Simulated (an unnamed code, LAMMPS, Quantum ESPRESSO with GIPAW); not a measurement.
# Melt-quench, DFT and GIPAW on a model phosphosilicate glass

Which local units give which NMR lines? A small periodic model is made and every site computed. The system is a phosphosilicate glass of 33 atoms, P4Si3Ca2Na4O20. Measured values for like units in real glasses exist for 29Si in Q2 and 29Si in Q3; they stand at the end.

This is a report of a sequence of runs, with most program output left out.

**1. Making the glass**

A disordered network takes many picoseconds of dynamics to form, which is cheap only with a classical potential.

3 SiO2, 2 P2O5, 2 CaO and 2 Na2O are placed at random in a cube, melted at 3000 K and cooled at 20 K/ps under a pair potential with partial charges, then annealed from 600 K and put through a short minimisation. The parameters are a working set for making starting structures, not a validated force field for this composition.

The input, glass.data:

```
glass

33 atoms
5 atom types

0 7.6688 xlo xhi
0 7.6688 ylo yhi
0 7.6688 zlo zhi

Masses

1 30.974 # P
2 28.085 # Si
3 40.078 # Ca
4 22.990 # Na
5 15.999 # O

Atoms # charge

1 1 3.0000 2.5485 5.7110 7.4612
2 1 3.0000 7.5021 2.3582 5.7577
3 1 3.0000 4.2665 2.9789 1.5472
4 1 3.0000 0.8964 5.0631 7.2188
5 2 2.4000 0.7918 7.6490 0.3176
6 2 2.4000 6.6535 2.6690 1.8095
7 2 2.4000 3.9257 6.6224 2.9198
8 3 1.2000 6.5822 0.9797 7.5844
9 3 1.2000 6.2137 4.0610 4.3426
10 4 0.6000 5.9356 3.2811 7.2762
11 4 0.6000 4.2063 4.3891 5.7429
12 4 0.6000 1.5066 0.0513 4.3931
13 4 0.6000 3.5033 0.8793 0.5834
14 5 -1.2000 2.1592 6.2348 2.3811
15 5 -1.2000 1.0143 4.7108 3.6757
16 5 -1.2000 4.9995 5.0328 3.2577
17 5 -1.2000 0.7316 3.2316 1.3544
18 5 -1.2000 4.3613 7.1412 6.6321
19 5 -1.2000 6.6244 0.7569 5.3554
20 5 -1.2000 5.2980 6.8294 1.3016
21 5 -1.2000 3.0850 2.5367 4.0354
22 5 -1.2000 4.6144 7.1991 4.7197
23 5 -1.2000 5.0042 1.0973 1.5630
24 5 -1.2000 2.0604 2.0071 5.6716
[... 6 lines left out ...]
31 5 -1.2000 6.0909 6.5763 6.5908
32 5 -1.2000 6.9990 4.9475 0.6878
33 5 -1.2000 2.3721 4.8536 5.4456
```

The input, in.glass:

```
units metal
atom_style charge
boundary p p p
read_data glass.data
pair_style hybrid/overlay coul/dsf 0.25 8.0 pedone 5.5
pair_coeff * * coul/dsf
pair_coeff 1 1 pedone 0 1 1 20 # P-P
pair_coeff 1 2 pedone 0 1 1 20 # P-Si
pair_coeff 1 3 pedone 0 1 1 20 # P-Ca
pair_coeff 1 4 pedone 0 1 1 20 # P-Na
pair_coeff 1 5 pedone 0.831326 2.585833 1.80079 1 # P-O
pair_coeff 2 2 pedone 0 1 1 20 # Si-Si
pair_coeff 2 3 pedone 0 1 1 20 # Si-Ca
pair_coeff 2 4 pedone 0 1 1 20 # Si-Na
pair_coeff 2 5 pedone 0.340554 2.0067 2.1 1 # Si-O
pair_coeff 3 3 pedone 0 1 1 20 # Ca-Ca
pair_coeff 3 4 pedone 0 1 1 20 # Ca-Na
pair_coeff 3 5 pedone 0.030211 2.241334 2.923245 5 # Ca-O
pair_coeff 4 4 pedone 0 1 1 20 # Na-Na
pair_coeff 4 5 pedone 0.023363 1.763867 3.006315 5 # Na-O
pair_coeff 5 5 pedone 0.042395 1.379316 3.618701 22 # O-O
neigh_modify every 1 delay 0 check yes one 4000
minimize 1e-6 1e-6 300 3000
reset_timestep 0
timestep 0.001
velocity all create 3000 6124 mom yes rot yes
thermo_style custom step temp pe press vol density
thermo 5000
fix 1 all nvt temp 3000 3000 0.1
run 20000
unfix 1
timestep 0.002
thermo 5625
dump 1 all custom 13500 quench.dump id type xs ys zs
dump_modify 1 sort id
fix 2 all nvt temp 3000 300 0.1
run 67500
unfix 2
undump 1
thermo 2500
fix 3 all npt temp 600 300 0.1 iso 1.0 1.0 1.0
run 15000
unfix 3
fix 4 all box/relax iso 0.0
minimize 1e-10 1e-8 2000 20000
write_dump all custom final.dump id type xs ys zs modify sort id
```

Command:

```console
lmp -in in.glass -log none -nocite
```

**2. Relaxing the model**

NMR parameters follow bond lengths and angles closely, so the start is relaxed by DFT first. Cell and atoms are free.

This step: DFT, PBE, plane waves, PAW, scalar-relativistic, relaxation; PAW set soft_1 (unnamed code).

The input, input.yaml:

```yaml
crystal:
  lattice:
    - [7.6530718177, 0.0, 0.0]
    - [0.0, 7.6530718177, 0.0]
    - [0.0, 0.0, 7.6530718177]
  atoms:
    - { symbol: P, position: [0.708881, 0.819113, 0.871857] }
    - { symbol: P, position: [0.445507, 0.387335, 0.543603] }
    - { symbol: P, position: [0.945793, 0.878041, 0.201693] }
    - { symbol: P, position: [0.327469, 0.008118, 0.474551] }
    - { symbol: Si, position: [0.334484, 0.906579, 0.860459] }
    - { symbol: Si, position: [0.133923, 0.197406, 0.006415] }
    - { symbol: Si, position: [0.00755, 0.458767, 0.253298] }
    - { symbol: Ca, position: [0.889273, 0.147129, 0.585175] }
[... 21 atom lines left out ...]
    - { symbol: O, position: [0.400113, 0.535197, 0.42524] }
    - { symbol: O, position: [0.829778, 0.411586, 0.154893] }
    - { symbol: O, position: [0.018867, 0.693551, 0.243654] }
    - { symbol: O, position: [0.733655, 0.65847, 0.764759] }
  symmetry: { detect: false }
kpoints:
  mp_grid: { grid: [2, 2, 2] }
scf:
  occupations: { method: fermi_dirac, width: 0.05 }
hamiltonian:
  xc: pbe
  pseudopotentials: { kind: paw, paw: { folder: soft_1 } }
output:
  forces: true
  stress: true
relax:
  f_tol: 0.04
  max_steps: 100
  escape_saddle: false
  cell: { stress_tol: 0.4, fix: [] }
```

Command:

```console
dft run input.yaml --threads 4 --pin off --max-ram 16384MiB --backend cpu --events-out ev --progress --plain --runs-dir out
```

Wall time 1.9 min (4 threads of Intel Xeon 6975P-C (Granite Rapids), shared host); peak memory 1.7 GiB; 7.1 min of CPU time.

The steps of the relaxation (22 of 29):

```csv
step,energy less that of the first step (eV),largest force component (eV/Å),pressure (GPa),volume (Å³)
1,0.0000,5.1642,5.48,448.24
2,-2.3010,2.5247,3.21,445.58
4,-4.3057,0.8545,0.12,452.72
5,-4.5998,0.5786,-0.27,460.73
6,-4.7704,0.5568,0.10,462.47
8,-4.8928,0.2939,-0.06,462.86
9,-4.9199,0.1887,-0.13,462.65
10,-4.9338,0.4735,0.06,460.76
12,-4.9964,0.2882,-0.26,460.33
13,-5.0281,0.5531,-0.49,458.53
14,-5.0835,0.3354,-0.13,455.80
16,-5.1836,0.3790,-0.10,458.52
17,-5.2132,0.9678,-0.43,460.20
18,-5.1911,0.6051,0.42,459.21
20,-5.2586,0.2429,0.19,459.77
21,-5.2628,0.0888,-0.01,461.46
22,-5.2643,0.0541,-0.02,461.42
24*,-5.4197,0.0320,0.49,461.57
25,-5.4355,0.1346,0.03,466.85
26,-5.4289,0.1523,-0.02,469.51
28,-5.4406,0.0338,-0.01,469.28
29*,-5.4602,0.0343,0.01,469.28
```

Relaxation steps marked * repeat the geometry before them on a plane-wave basis chosen anew for their cell, so energy and pressure can jump there. Other such steps can lie between the rows shown. Relaxation steps 18, 26 were tried and not accepted.

```csv
cell as run,before,after,change
a (Å),7.653,8.497,+11.0 %
b (Å),7.653,7.090,-7.4 %
c (Å),7.653,7.802,+1.9 %
α (°),90.00,90.83,+0.9 %
β (°),90.00,92.29,+2.5 %
γ (°),90.00,87.99,-2.2 %
volume (Å³/atom),13.58,14.22,+4.7 %
```

The atoms that moved most (Å, as changes of fractional coordinates times the final cell):

```csv
atom,dx,dy,dz,length
O20,-0.515,0.886,1.321,1.672
O33,0.110,1.467,-0.427,1.532
O27,0.932,0.460,-0.269,1.074
Na11,0.829,-0.461,-0.206,0.971
O30,0.727,-0.344,-0.403,0.900
O19,0.096,-0.856,0.175,0.879
O26,0.472,-0.651,-0.055,0.806
P1,-0.222,0.654,0.113,0.700
```

The relaxed structure:

```xyz
33
Lattice="8.4939 0.1350 -0.1618 0.1350 7.0885 -0.0526 -0.1618 -0.0526 7.7999" Properties=species:S:1:pos:R:3 pbc="T T T"
P     5.7682    6.5099    6.7555
P     4.3283    2.6808    4.1101
P     7.8499    6.1338    1.1267
P     2.6422    0.2522    3.7683
Si    2.8329    6.2046    6.5203
Si    0.8763    1.2297   -0.1155
Si   -0.2135    3.0792    1.9360
Ca    7.6524    0.9094    4.1910
Ca    6.2766    2.9586    6.6827
Na    5.2005    5.5062    3.4738
Na    1.3447    3.3983    5.2411
Na    2.6295    4.3415    1.1905
Na    5.2178    1.4057    1.6857
O     1.2927    7.1224    3.6459
O     0.1597   -0.0450    0.7182
O    -0.1692    1.7047    6.4413
O     3.6232    6.9879    2.5169
O     6.8923    5.6288   -0.0644
O     5.5096    1.7051    4.0521
O     5.7618    7.9452    7.2118
O     4.3788    5.8675    7.1585
O    -0.1003    2.8007    3.4966
O     2.9206    1.7850    4.2494
O     2.1677    0.5717    7.1954
O     3.3312    6.4823    4.9464
O     1.8900    4.9840    6.8051
O     4.3942    3.5166    5.3857
O     7.0081    6.6706    2.2556
O     1.0709    2.3929    1.0418
O     4.1293    3.4814    2.8214
O     6.8926    2.9571    1.0343
O     0.2162    4.7624    1.6589
O     6.3067    6.1937    5.3847
```

**3. Electric field gradients**

Nuclei with spin above ½ feel the field gradient, which sets the width and offset of their lines. It is a ground-state property, so one SCF run gives it.

This step: DFT, PBE, plane waves, PAW, scalar-relativistic, field gradients; PAW set soft_1, on the relaxed atoms.

The input, input.yaml:

```yaml
crystal:
  lattice:
    - [8.49392292, 0.13495719, -0.1618471]
    - [0.13495719, 7.08845907, -0.0526084]
    - [-0.1618471, -0.0526084, 7.79993514]
  atoms:
    - { symbol: P, position: [0.68149297, 0.91198292, 0.88638344] }
    - { symbol: P, position: [0.51395231, 0.37241188, 0.54011099] }
[... 25 atom lines left out ...]
    - { symbol: O, position: [0.81628206, 0.92782675, 0.31237169] }
    - { symbol: O, position: [0.12337577, 0.33625751, 0.13839134] }
    - { symbol: O, position: [0.48558823, 0.48466985, 0.37506553] }
    - { symbol: O, position: [0.80797101, 0.40290998, 0.15208118] }
    - { symbol: O, position: [0.01890162, 0.67310739, 0.21760834] }
    - { symbol: O, position: [0.74231366, 0.86492137, 0.71158883] }
  symmetry: { detect: false }
kpoints:
  mp_grid: { grid: [2, 2, 2] }
scf:
  occupations: { method: fixed }
hamiltonian:
  xc: pbe
  pseudopotentials: { kind: paw, frozen_core: stored, paw: { folder: soft_1 } }
output:
  forces: true
  stress: true
  efg: { quadrupole_moments_barn: { Ca: -0.0408, Na: 0.104, O: -0.02558 } }
  write_density: true
  write_potential: true
  elf: true
  volumetric_format: npy
```

Elapsed: 7.8 s, on 4 threads; peak memory 1.6 GiB; 30 s of CPU time.

The largest coupling is 8.7 MHz, on O15 (bridging P-O-Si).

**4. Ground state in pw.x**

The magnetic response is built on the occupied wave functions of its own program, converged tightly since errors pass straight into the currents.

A patched development version of Quantum ESPRESSO. The PAW files were made with ld1.x from the pslibrary 1.0.0 recipes, with GIPAW reconstruction switched on.

The input, scf.in:

```
&control
  calculation = 'scf'
  prefix = 'x'
  outdir = './tmp/'
  pseudo_dir = './'
/
&system
  ibrav = 0
  nat = 33
  ntyp = 5
  ecutwfc = 70
  ecutrho = 420
  nbnd = 104
  nosym = .true.
/
&electrons
  conv_thr = 1.0d-09
  mixing_beta = 0.7
  electron_maxstep = 100
/
ATOMIC_SPECIES
  P 30.974 P.pbe-n-kjpaw_psl.1.0.0-gipaw.UPF
  Si 28.085 Si.pbe-n-kjpaw_psl.1.0.0-gipaw.UPF
  Ca 40.078 Ca.pbe-spn-kjpaw_psl.1.0.0-gipaw.UPF
  Na 22.990 Na.pbe-spn-kjpaw_psl.1.0.0-gipaw.UPF
  O 15.999 O.pbe-n-kjpaw_psl.1.0.0-gipaw.UPF
CELL_PARAMETERS angstrom
  8.49392292 0.13495719 -0.16184710
  0.13495719 7.08845907 -0.05260840
  -0.16184710 -0.05260840 7.79993514
ATOMIC_POSITIONS crystal
  P 0.68149297 0.91198292 0.88638344
  P 0.51395231 0.37241188 0.54011099
  P 0.91390946 0.84918324 0.16914646
  P 0.31987631 0.03312582 0.48998058
  Si 0.33578379 0.87521693 0.84881504
  Si 0.10021712 0.17148615 -0.01156622
  Si -0.02730587 0.43677593 0.25058993
  Ca 0.90971172 0.11511215 0.55696614
[... 21 atom lines left out ...]
  O 0.48558823 0.48466985 0.37506553
  O 0.80797101 0.40290998 0.15208118
  O 0.01890162 0.67310739 0.21760834
  O 0.74231366 0.86492137 0.71158883
K_POINTS automatic
  2 2 2 1 1 1
```

Command:

```console
mpirun -np 4 pw.x -nk 2 -in scf.in > scf.out
```

**5. Magnetic response**

Linear response to a magnetic field of long wavelength gives the induced current, and from it the shielding tensor of every atom at once.

The input, nmr.in:

```
&inputgipaw
  job = 'nmr'
  prefix = 'x'
  tmp_dir = './tmp/'
  restart_mode = 'from_scratch'
  verbosity = 'low'
  q_gipaw = 0.01
  spline_ps = .true.
  conv_threshold = 1.0d-12
  use_nmr_macroscopic_shape = .false.
  pawproj(1) = .true.
  pawproj(2) = .true.
  pawproj(3) = .true.
  pawproj(4) = .true.
  pawproj(5) = .true.
/
```

Command:

```console
mpirun -np 4 gipaw.x -in nmr.in > nmr.out
```

This build of gipaw.x prints that it isn't audited and that its numbers are no references by themselves.

The f-sum rule, a check on cutoff and mesh, is missed by at most 0.013 electrons on its diagonal, or 3.9e-4 an atom.

**6. Sites, surroundings and shifts**

To read the numbers as a spectroscopist would, each atom is sorted by its first and second neighbours.

Shifts follow from reference lines fitted to measured solids with this functional and these files. 29Si: δ = (307.6 − σ) / 1.246, zero at TMS, fitted to 11 measured sites in Al2Si2O5(OH)4, Al2SiO5, BaSiO3, Li2Si2O5, LiAlSi2O6, Mg3Si4O10(OH)2, Na2Si2O5, SiO2 and SrLi2SiO4 and others, with a scatter of 1.4 ppm (standard error over the points kept); 31P: δ = (280.8 − σ) / 1.327, zero at 85 % H3PO4, fitted to 6 measured sites in AlPO4, BPO4, CaHPO4·2H2O, GaPO4, Li3PO4 and NH4H2PO4, with a scatter of 0.93 ppm (standard error over the points kept); 23Na: δ = (558.5 − σ) / 1.367, zero at aqueous Na+, fitted to 5 measured sites in Na2S, Na2Si2O5, NaCl, NaF and NaOH, with a scatter of 2.9 ppm (standard error over the points kept). Those crystals were relaxed in atoms and cell by the unnamed code on the PAW set used for this model (soft_1). The σ that goes into the lines is σ_iso plus the shape term of a spherical sample, 7.2 ppm here. No line is used for 43Ca: fewer than four measured compounds were at hand. The silicon line rests on four-coordinate oxides alone. Of the shifts, some of 31P (fitted from -29.55 to 10.8 ppm) and all of 23Na (fitted from 7.17 to 49.8 ppm) lie beyond the fitted range, where the error can exceed the scatter.

The shieldings hold no macroscopic shape term. Neighbours count within bond cut-offs, each next neighbour once, also across a shared edge; Qn counts bridges to any network cation, and angles are those at anions between two network cations; modifiers count anions within a fixed reach (Li 2.6, Na and Ca 3.0, Sr 3.2, Ba 3.4, K 3.45 Å to O), and bonds to H stay out of an anion's mean; (×n) marks like atoms. Qn is a tetrahedron with n bridging anions; a number in brackets is a coordination number. C_Q is for 23Na, 17O and 43Ca.

```csv
atom,surroundings,further,mean bond (Å),bridge angle (°),σ_iso (ppm),span (ppm),δ_iso (ppm),C_Q (MHz),η_Q
P1,Q2,"next 1 P, 1 Si",1.564,128,292.1,228.3,-14.0,-,-
P2,Q1,next 1 P,1.566,128,278.2,168.4,-3.5,-,-
P3,Q3,"next 1 P, 2 Si",1.551,142,313.6,173.5,-30.2,-,-
P4,Q2,"next 1 P, 1 Si",1.560,132,296.9,229.4,-17.6,-,-
Si5,Q3,"next 2 P, 1 Si",1.655,133,417.2,178.3,-93.8,-,-
Si6,Q3,"next 1 P, 2 Si",1.650,142,421.5,119.4,-97.2,-,-
Si7,Q2,"next 1 P, 1 Si",1.663,128,408.4,187.6,-86.7,-,-
Ca8,Ca[6],-,2.384,-,1093,41,-,3.26,0.53
Ca9,Ca[5],-,2.411,-,1097,179,-,5.83,0.26
Na10,Na[6],-,2.496,-,549.5,28.1,1.3,-2.21,0.73
Na11,Na[4],-,2.417,-,550.7,43.4,0.4,-5.61,0.18
Na12,Na[4],-,2.434,-,559.3,44.4,-5.9,-4.61,0.32
Na13,Na[6],-,2.454,-,544.9,27.5,4.7,3.18,0.65
O14,non-bridging P-O,near 1 Ca,1.502,-,122.1,135.3,-,-5.49,0.12
O15,bridging P-O-Si,-,1.610,167,167.2,91.6,-,-8.68,0.10
O16,non-bridging Si-O,"near 2 Ca, 1 Na",1.614,-,135.9,94.8,-,-3.60,0.16
O17,non-bridging P-O,near 2 Na,1.509,-,171.9,84.7,-,-5.35,0.16
O18,bridging P-O-P,near 1 Ca,1.635,127,109.9,100.4,-,-8.17,0.70
O19,non-bridging P-O,"near 1 Ca, 1 Na",1.533,-,125.2,122.1,-,-5.41,0.22
O20,non-bridging P-O,"near 1 Ca, 1 Na",1.506,-,127.5,106.5,-,-5.50,0.23
O21,bridging P-O-Si,-,1.644,128,143.5,99.7,-,-7.30,0.50
O22,non-bridging Si-O,"near 1 Ca, 1 Na",1.589,-,160.3,119.2,-,-3.28,0.46
O23,bridging P-O-P,near 1 Na,1.652,128,113.1,106.2,-,-8.30,0.60
O24,bridging Si-O-Si,-,1.659,135,197.7,73.7,-,-6.22,0.30
O25,bridging P-O-Si,near 1 Na,1.637,135,143.3,105.8,-,-7.11,0.34
O26,non-bridging Si-O,near 2 Na,1.568,-,211.2,70.1,-,-2.98,0.80
O27,non-bridging P-O,"near 1 Ca, 1 Na",1.526,-,112.1,58.9,-,-5.07,0.23
O28,non-bridging P-O,"near 1 Ca, 2 Na",1.507,-,147.3,86.0,-,-5.49,0.05
O29,bridging Si-O-Si,near 1 Na,1.681,124,188.9,62.3,-,-5.60,0.63
O30,non-bridging P-O,near 3 Na,1.530,-,159.1,89.8,-,-5.45,0.14
O31,non-bridging Si-O,"near 1 Ca, 1 Na",1.594,-,118.1,149.1,-,-3.23,0.10
O32,bridging P-O-Si,near 1 Na,1.655,132,156.0,91.5,-,-7.45,0.45
O33,non-bridging P-O,"near 1 Ca, 1 Na",1.506,-,145.4,73.7,-,-5.56,0.23
```

(Part 1 of 2 ends here.)

[Logs are printed without paths, hosts, clocks, repeated set-up lines and the standing remarks that a program may print on its own settings, such as how far it seeks lower states.]

[Hosts, paths, dates, database ids (printed as entryN), source tags and the programs' standing remarks are cut or masked in the printed files.]

[Where a shifted k mesh is named, it is that of the shielding runs; field gradients and relaxations by the unnamed code can have run on the unshifted mesh.]

[This study's Quantum ESPRESSO runs used a patched development version (8.0dev).]
